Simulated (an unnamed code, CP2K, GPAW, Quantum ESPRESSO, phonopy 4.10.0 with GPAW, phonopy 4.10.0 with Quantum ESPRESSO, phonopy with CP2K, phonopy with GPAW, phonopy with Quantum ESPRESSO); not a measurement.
# BaRu3 (Pm-3m): modes at Γ in several programs

Is this structure of BaRu3 (Pm-3m) stable at the zone centre, and do the programs agree?

Main program and level: Quantum ESPRESSO 7.5; DFT LDA, scalar-relativistic, plane waves, PseudoDojo norm-conserving pseudopotentials (first level).

This is a report of a sequence of runs, with most program output left out.

The structure was built from a prototype and need not be the compound's stable phase.

## (1) The starting structure

The structure is cubic, space group Pm-3m (No. 221). Conventional cell: a = 4.641 Å, b = 4.641 Å, c = 4.641 Å, α = 90.00°, β = 90.00°, γ = 90.00°. Nearest to Ba lie 12 Ru at 3.28 Å. Nearest to Ru lie 4 Ba at 3.28 Å and 8 Ru at 3.28 Å. Farther neighbours are not listed.

## (2) A probe with smearing

A cheap run with smearing and empty bands tells whether the crystal has a gap, which sets the smearing width and the k meshes later on.

This step: DFT LDA, scalar-relativistic, plane waves, PAW; PAW set soft_1 (unnamed code).

input.yaml

```yaml
crystal:
  lattice:
    - [4.64059842, 0.0, 0.0]
    - [0.0, 4.64059842, 0.0]
    - [0.0, 0.0, 4.64059842]
  atoms:
    - { symbol: Ba, position: [0.0, 0.0, 0.0] }
    - { symbol: Ru, position: [0.0, 0.5, 0.5] }
    - { symbol: Ru, position: [0.5, 0.0, 0.5] }
    - { symbol: Ru, position: [0.5, 0.5, 0.0] }
kpoints:
  mp_grid: { grid: [4, 4, 4] }
hamiltonian:
  xc: lda
  pseudopotentials: { kind: paw, paw: { folder: soft_1 }, xc_functional: pbe }
scf:
  occupations: { method: gaussian, width: 0.1 }
output:
  forces: true
  stress: true
  eigenvalues: true
```

Command:

```sh
dft run input.yaml --threads 4 --pin off --max-ram 9216MiB --backend cpu --events-out ev --progress --plain --runs-dir out
```

Elapsed: 0.87 s, on 4 threads of Arm Neoverse V1, shared host; peak memory 0.37 GiB; 2.8 s of CPU time.

Worked out from the results:

```yaml
pressure: -22.86 GPa
volume_per_atom: 24.98 Å³
gap_on_the_k_mesh: 0 eV
```

No gap opens on this mesh, so smearing is kept; the start stands at -23 GPa.

## (3) Relaxing the cell, Quantum ESPRESSO LDA

A level has its own equilibrium cell, which is sought here; levels that aren't relaxed below take the first one's cell. Plane waves with PseudoDojo NC potentials: the basis doesn't move with the atoms and converges with the cutoff.

This step: DFT LDA, scalar-relativistic, plane waves, PseudoDojo norm-conserving pseudopotentials (Quantum ESPRESSO 7.5).

relax.py

```python
import os
import numpy as np
from ase.io import read, write
from ase.calculators.espresso import Espresso, EspressoProfile
from ase.constraints import FixSymmetry
from ase.optimize import BFGS
from ase.filters import FrechetCellFilter

def calculator(label):
    return Espresso(profile=EspressoProfile(command='mpirun -n 4 pw.x -nk 4', pseudo_dir=os.path.abspath('pseudo')), directory=label,
                    pseudopotentials={'Ba': 'Ba.upf', 'Ru': 'Ru.upf'}, kpts=(10, 10, 10),
                    input_data=dict(ecutwfc=92.0, ecutrho=368.0, occupations='smearing', smearing='fd', degauss=0.00735, conv_thr=1e-10,
                                    mixing_beta=0.7, electron_maxstep=200, tprnfor=True, tstress=True, disk_io='none'))

atoms = read('POSCAR')
atoms.set_constraint(FixSymmetry(atoms, symprec=1e-3))
atoms.calc = calculator('relax')
opt = BFGS(FrechetCellFilter(atoms), trajectory='relax.traj')
if not opt.run(fmax=0.002, steps=80):
    raise RuntimeError('relaxation not converged')
print('cell', atoms.cell.cellpar().round(4), 'volume per atom', round(atoms.get_volume() / len(atoms), 4))
```

POSCAR

```
Ba Ru
 1.0000000000000000
     4.6405984199999999    0.0000000000000000    0.0000000000000000
     0.0000000000000000    4.6405984199999999    0.0000000000000000
     0.0000000000000000    0.0000000000000000    4.6405984199999999
 Ba  Ru 
   1   3
Direct
  0.0000000000000000  0.0000000000000000  0.0000000000000000
  0.0000000000000000  0.5000000000000000  0.5000000000000000
  0.5000000000000000  0.0000000000000000  0.5000000000000000
  0.5000000000000000  0.5000000000000000  0.0000000000000000
```

Command:

```sh
python relax.py
```

Relaxation path:

| step | energy less that of the first step (eV) | volume (Å³) |
| --- | --- | --- |
| 1 | 0.0000 | 99.94 |
| 2 | -0.4849 | 96.36 |
| 3 | -2.1636 | 82.93 |
| 4 | -3.1063 | 71.38 |
| 5 | -3.1780 | 66.30 |
| 6 | -3.1899 | 67.73 |
| 7 | -3.1900 | 67.62 |

| cell as run | before | after | change |
| --- | --- | --- | --- |
| a (Å) | 4.641 | 4.074 | -12.2 % |
| b (Å) | 4.641 | 4.074 | -12.2 % |
| c (Å) | 4.641 | 4.074 | -12.2 % |
| volume (Å³/atom) | 24.98 | 16.90 | -32.3 % |

The relaxed structure:

```cif
data_structure
_symmetry_space_group_name_H-M 'P 1'
_symmetry_Int_Tables_number 1
_cell_length_a 4.0740
_cell_length_b 4.0740
_cell_length_c 4.0740
_cell_angle_alpha 90.000
_cell_angle_beta 90.000
_cell_angle_gamma 90.000
_cell_volume 67.62
loop_
_atom_site_label
_atom_site_type_symbol
_atom_site_fract_x
_atom_site_fract_y
_atom_site_fract_z
_atom_site_occupancy
Ba1 Ba 0.00000 0.00000 0.00000 1
Ru2 Ru 0.00000 0.50000 0.50000 1
Ru3 Ru 0.50000 0.00000 0.50000 1
Ru4 Ru 0.50000 0.50000 0.00000 1
```

Numbers from this step:

| Property | Result |
| --- | --- |
| volume per atom | 16.90 Å³ |

The cutoff is raised for this step, since the stress converges more slowly than the forces and a low one would shrink the cell.

## (4) Displaced cells, Quantum ESPRESSO LDA (own cell)

At the zone centre all cells move alike, so single atoms of the unit cell are moved, by 0.02 Å along the few directions that symmetry leaves unlike.

forces.py

```python
import os
import numpy as np
from ase.io import read, write
from ase.calculators.espresso import Espresso, EspressoProfile
from glob import glob

def calculator(label):
    return Espresso(profile=EspressoProfile(command='mpirun -n 4 pw.x -nk 4', pseudo_dir=os.path.abspath('pseudo')), directory=label,
                    pseudopotentials={'Ba': 'Ba.upf', 'Ru': 'Ru.upf'}, kpts=(10, 10, 10),
                    input_data=dict(ecutwfc=80.0, ecutrho=320.0, occupations='smearing', smearing='fd', degauss=0.00735, conv_thr=1e-10,
                                    mixing_beta=0.7, electron_maxstep=200, tprnfor=True, tstress=False, disk_io='none'))

forces = []
for name in sorted(glob('POSCAR-*')):
    atoms = read(name, format='vasp')
    atoms.calc = calculator(name.replace('POSCAR', 'disp'))
    forces.append(atoms.get_forces())
    print(name, 'energy', round(atoms.get_potential_energy(), 6), 'eV  largest force', round(float(abs(forces[-1]).max()), 5), 'eV/A', flush=True)
np.save('forces.npy', np.array(forces))
```

POSCAR

```
Ba Ru
 1.0000000000000000
     4.0739555000000012    0.0000000000000000    0.0000000000000000
     0.0000000000000000    4.0739555000000012    0.0000000000000000
     0.0000000000000000    0.0000000000000000    4.0739555000000012
 Ba  Ru 
   1   3
Direct
  0.0000000000000000  0.0000000000000000  0.0000000000000000
  0.0000000000000000  0.5000000000000000  0.5000000000000000
  0.5000000000000000  0.0000000000000000  0.5000000000000000
  0.5000000000000000  0.5000000000000000  0.0000000000000000
```

displace.py

```python
import phonopy
from phonopy.interface.calculator import read_crystal_structure, write_supercells_with_displacements

cell, info = read_crystal_structure('POSCAR', interface_mode='vasp')
ph = phonopy.Phonopy(cell, supercell_matrix=[1, 1, 1], primitive_matrix='P')
ph.generate_displacements(distance=0.02)
write_supercells_with_displacements('vasp', ph.supercell, ph.supercells_with_displacements)
ph.save('phonopy_disp.yaml')
print(len(ph.supercells_with_displacements), 'displaced supercells of', len(ph.supercell), 'atoms')
```

Command:

```sh
python displace.py
python forces.py
```

The largest force components lie between 0.047 and 0.086 eV/Å.

## (5) Force constants by phonopy, Quantum ESPRESSO LDA (own cell)

Forces over shifts give the constants, symmetry fills in the rest, and the drift of the forces is removed so that the acoustic modes vanish at Γ.

phonons.py

```python
import numpy as np
import phonopy

ph = phonopy.load('phonopy_disp.yaml', produce_fc=False, is_nac=False)
f = np.load('forces.npy')
ph.forces = f - f.mean(axis=1, keepdims=True)
ph.produce_force_constants()
ph.symmetrize_force_constants()
ph.run_qpoints([[0, 0, 0]])
print('THz', np.round(ph.qpoints.frequencies[0], 3))
ph.set_irreps([0, 0, 0], degeneracy_tolerance=0.05)
ph.show_irreps()
```

Command:

```sh
python phonons.py
```

Numbers from this step:

- highest optical zone-centre mode (no LO-TO term): 141.1 cm⁻¹
- lowest optical zone-centre mode: -102.7 cm⁻¹

No LO-TO term; unit eigenvectors of the mass-weighted matrix. The modes at Γ (shares of kinetic energy by element, %) (negative means imaginary):

| mode | frequency (cm⁻¹) | symmetry | Ba % | Ru % |
| --- | --- | --- | --- | --- |
| 1 | -102.7 | T1u | 17 | 83 |
| 2 | -102.7 | T1u | 17 | 83 |
| 3 | -102.7 | T1u | 17 | 83 |
| 4 | 0.0 | T1u | 31 | 69 |
| 5 | 0.0 | T1u | 31 | 69 |
| 6 | 0.0 | T1u | 31 | 69 |
| 7 | 8.0 | T2u | 0 | 100 |
| 8 | 8.0 | T2u | 0 | 100 |
| 9 | 8.0 | T2u | 0 | 100 |
| 10 | 141.1 | T1u | 52 | 48 |
| 11 | 141.1 | T1u | 52 | 48 |
| 12 | 141.1 | T1u | 52 | 48 |

Displacements in mode 2 (-102.7 cm⁻¹), the largest set to 1:
```
Ba1  0.02 -0.41 -0.21
Ru2 -0.05 -0.22 -0.12
Ru3  0.01  1.00 -0.12
Ru4  0.01 -0.22  0.52
```

Displacements in mode 11 (141.1 cm⁻¹), the largest set to 1:
```
Ba1  0.00  1.00 -0.04
Ru2  0.00 -0.78  0.03
Ru3  0.00  0.21  0.03
Ru4  0.00 -0.78 -0.01
```

The lowest optical mode at Γ is imaginary, 103i cm⁻¹.

## (6) Relaxing the cell, GPAW LDA

A level has its own equilibrium cell, which is sought here; levels that aren't relaxed below take the first one's cell. Plane waves don't move with the atoms and converge with the cutoff; the PAW setups add fixed atomic parts.

This step: DFT LDA, scalar-relativistic, plane waves, GPAW PAW setups (GPAW 26.7.0).

relax.py

```python
import os
import numpy as np
from ase.io import read, write
from gpaw import GPAW, PW, FermiDirac
from ase.constraints import FixSymmetry
from ase.optimize import BFGS
from ase.filters import FrechetCellFilter

def calculator(label):
    return GPAW(mode=PW(650), xc='LDA', kpts={'size': (10, 10, 10), 'gamma': True}, occupations=FermiDirac(0.1),
                convergence={'forces': 1e-4, 'density': 1e-7}, maxiter=200, txt=label + '.txt')

atoms = read('POSCAR')
atoms.set_constraint(FixSymmetry(atoms, symprec=1e-3))
atoms.calc = calculator('relax')
opt = BFGS(FrechetCellFilter(atoms), trajectory='relax.traj')
if not opt.run(fmax=0.002, steps=80):
    raise RuntimeError('relaxation not converged')
print('cell', atoms.cell.cellpar().round(4), 'volume per atom', round(atoms.get_volume() / len(atoms), 4))
```

POSCAR is that of step 4.

Command:

```sh
mpirun -n 4 gpaw python relax.py
```

Relaxation path:

| step | energy less that of the first step (eV) | volume (Å³) |
| --- | --- | --- |
| 1 | 0.0000 | 67.62 |
| 2 | -0.0002 | 67.66 |
| 3 | -0.0007 | 67.88 |

| conventional cell, symmetrised | before | after | change |
| --- | --- | --- | --- |
| a (Å) | 4.074 | 4.079 | +0.1 % |
| b (Å) | 4.074 | 4.079 | +0.1 % |
| c (Å) | 4.074 | 4.079 | +0.1 % |
| volume (Å³/atom) | 16.90 | 16.97 | +0.4 % |

Final coordinates:

```
CELL_PARAMETERS angstrom
4.07920 0.00000 0.00000
0.00000 4.07920 0.00000
0.00000 0.00000 4.07920
ATOMIC_POSITIONS crystal
Ba 0.00000 0.00000 0.00000
Ru 0.00000 0.50000 0.50000
Ru 0.50000 0.00000 0.50000
Ru 0.50000 0.50000 0.00000
```

Numbers from this step:

* volume per atom: 16.97 Å³

Its volume is 0.4 % above that of the first level. The cutoff is raised for this step, since the stress converges more slowly than the forces and a low one would shrink the cell.

## (7) Forces on displaced atoms, GPAW LDA (own cell)

forces.py

```python
import os
import numpy as np
from ase.io import read, write
from gpaw import GPAW, PW, FermiDirac
from glob import glob
from ase.parallel import parprint, world

def calculator(label):
    return GPAW(mode=PW(600), xc='LDA', kpts={'size': (10, 10, 10), 'gamma': True}, occupations=FermiDirac(0.1),
                convergence={'forces': 1e-4, 'density': 1e-7}, maxiter=200, txt=label + '.txt')

forces = []
for name in sorted(glob('POSCAR-*')):
    atoms = read(name, format='vasp')
    atoms.calc = calculator(name.replace('POSCAR', 'disp'))
    forces.append(atoms.get_forces())
    parprint(name, 'energy', round(atoms.get_potential_energy(), 6), 'eV  largest force', round(float(abs(forces[-1]).max()), 5), 'eV/A', flush=True)
if world.rank == 0:
    np.save('forces.npy', np.array(forces))
```

POSCAR

```
Ba Ru
 1.0000000000000000
     4.0792021999999992    0.0000000000000000    0.0000000000000000
     0.0000000000000000    4.0792021999999992    0.0000000000000000
     0.0000000000000000    0.0000000000000000    4.0792021999999992
 Ba  Ru 
   1   3
Direct
  0.0000000000000000  0.0000000000000000  0.0000000000000000
  0.0000000000000000  0.5000000000000000  0.5000000000000000
  0.5000000000000000  0.0000000000000000  0.5000000000000000
  0.5000000000000000  0.5000000000000000  0.0000000000000000
```

displace.py is that of step 4.

Command:

```sh
python displace.py
mpirun -n 4 gpaw python forces.py
```

Hardware: 4 MPI ranks.

Numbers from this step:

| Item | Value |
| --- | --- |
| net force left over, by displaced cell | 0, 0 eV/Å |

The largest force components lie between 0.051 and 0.097 eV/Å.

## (8) From forces to phonons, GPAW LDA (own cell)

phonons.py is that of step 5.

Command:

```sh
python phonons.py
```

Numbers from this step:

```yaml
highest_optical_zone_centre_mode_no_lo_to_term: 146.0 cm⁻¹
lowest_optical_zone_centre_mode: -107.3 cm⁻¹
```

No LO-TO term; unit eigenvectors of the mass-weighted matrix. The modes at Γ (shares of kinetic energy by element, %) (negative means imaginary):

| mode | frequency (cm⁻¹) | symmetry | Ba % | Ru % |
| --- | --- | --- | --- | --- |
| 1 | -107.3 | T1u | 15 | 85 |
| 2 | -107.3 | T1u | 15 | 85 |
| 3 | -107.3 | T1u | 15 | 85 |
| 4 | 0.0 | T1u | 31 | 69 |
| 5 | 0.0 | T1u | 31 | 69 |
| 6 | 0.0 | T1u | 31 | 69 |
| 7 | 27.9 | T2u | 0 | 100 |
| 8 | 27.9 | T2u | 0 | 100 |
| 9 | 27.9 | T2u | 0 | 100 |
| 10 | 146.0 | T1u | 53 | 47 |
| 11 | 146.0 | T1u | 53 | 47 |
| 12 | 146.0 | T1u | 53 | 47 |

The highest optical mode goes from 141 cm⁻¹ in the first level to 146 cm⁻¹, in a cell 0.4 % larger.

## (9) The two compared: Quantum ESPRESSO LDA PseudoDojo 80 (own cell) and GPAW LDA 600 (own cell)

Both runs label their modes, so like is set beside like.

Worked out from the results:

```
root-mean-square difference : 12.15 cm⁻¹
largest difference          : 19.93 cm⁻¹
```

Optical modes, paired by symmetry label. Frequencies side by side, by row:

| q (reciprocal lattice) | mode | Quantum ESPRESSO LDA PseudoDojo 80 (own cell) (cm⁻¹) | GPAW LDA 600 (own cell) (cm⁻¹) |
| --- | --- | --- | --- |
| 0 0 0 | 1 | -102.7 | -107.3 |
| 0 0 0 | 2 | -102.7 | -107.3 |
| 0 0 0 | 3 | -102.7 | -107.3 |
| 0 0 0 | 7 | 7.95 | 27.88 |
| 0 0 0 | 8 | 7.95 | 27.88 |
| 0 0 0 | 9 | 7.95 | 27.88 |
| 0 0 0 | 10 | 141.1 | 146 |
| 0 0 0 | 11 | 141.1 | 146 |
| 0 0 0 | 12 | 141.1 | 146 |

The largest difference on the solved modes is 19.9 cm⁻¹, 14 % of the first level's highest frequency, on a mode that goes from 8 to 28 cm⁻¹.

## (10) All levels side by side

Results are set side by side.

Optical modes at the zone centre, no LO-TO term. Levels:

| level | volume (Å³/atom) | highest (cm⁻¹) | median (cm⁻¹) | lowest optical (cm⁻¹) | imaginary modes |
| --- | --- | --- | --- | --- | --- |
| Quantum ESPRESSO LDA PseudoDojo 80 (own cell) | 16.9 | 141.1 | 8 | -102.7 | 3 |
| GPAW LDA 600 (own cell) | 16.97 | 146 | 27.9 | -107.3 | 3 |

The highest mode spans 141.1 to 146.0 cm⁻¹ over the rows.

## (11) Outcome

| Property | Result |
| --- | --- |
| space group after relaxation | Pm-3m |
| highest and lowest optical mode, Quantum ESPRESSO LDA PseudoDojo 80 (own cell) | 141 and -103 cm⁻¹ |
| highest and lowest optical mode, GPAW LDA 600 (own cell) | 146 and -107 cm⁻¹ |
| highest optical zone-centre mode (no LO-TO term) (first level) | 141.1 cm⁻¹ |

In words: With Quantum ESPRESSO LDA the optical modes of BaRu3 at the zone centre run from 103i to 141 cm⁻¹, so the structure is a saddle point at this level. Each in its own relaxed cell, GPAW LDA 600 misses Quantum ESPRESSO LDA PseudoDojo 80 by 8.6 % of its highest frequency (root mean square). Imaginary modes count as negative numbers here; near zero a small change of the force constants moves a frequency far, so these shares overstate differences in soft modes and another measure could rank the levels otherwise. Run on this crystal but set aside and not shown: CP2K GFN1-xTB (far from the first level; it missed the first level by 224 % in the root mean square). Every level has imaginary modes at the zone centre, so this structure is a saddle point. These are harmonic frequencies at zero temperature: anharmonic shifts and linewidths and thermal expansion are left out. Spin-orbit coupling is left out, which can matter for the heavy elements here. In a metal the frequencies hang on the k mesh and the smearing, most of all near Kohn anomalies. The unnamed code's run uses PAW files made for PBE under another functional. The structure is a hypothetical one, built on a prototype. The electrons are smeared by 0.1 eV in the forces, which acts like an electron temperature; in a metal or semimetal, modes can move by several per cent with it and with the k mesh.

[Host names and launcher messages were left out of these logs when they were recorded.]

[Logs are printed without paths, hosts, clocks, repeated set-up lines and the standing remarks that a program may print on its own settings, such as how far it seeks lower states.]

[Hosts, paths, dates, database ids (printed as entryN), source tags and the programs' standing remarks are cut or masked in the printed files.]
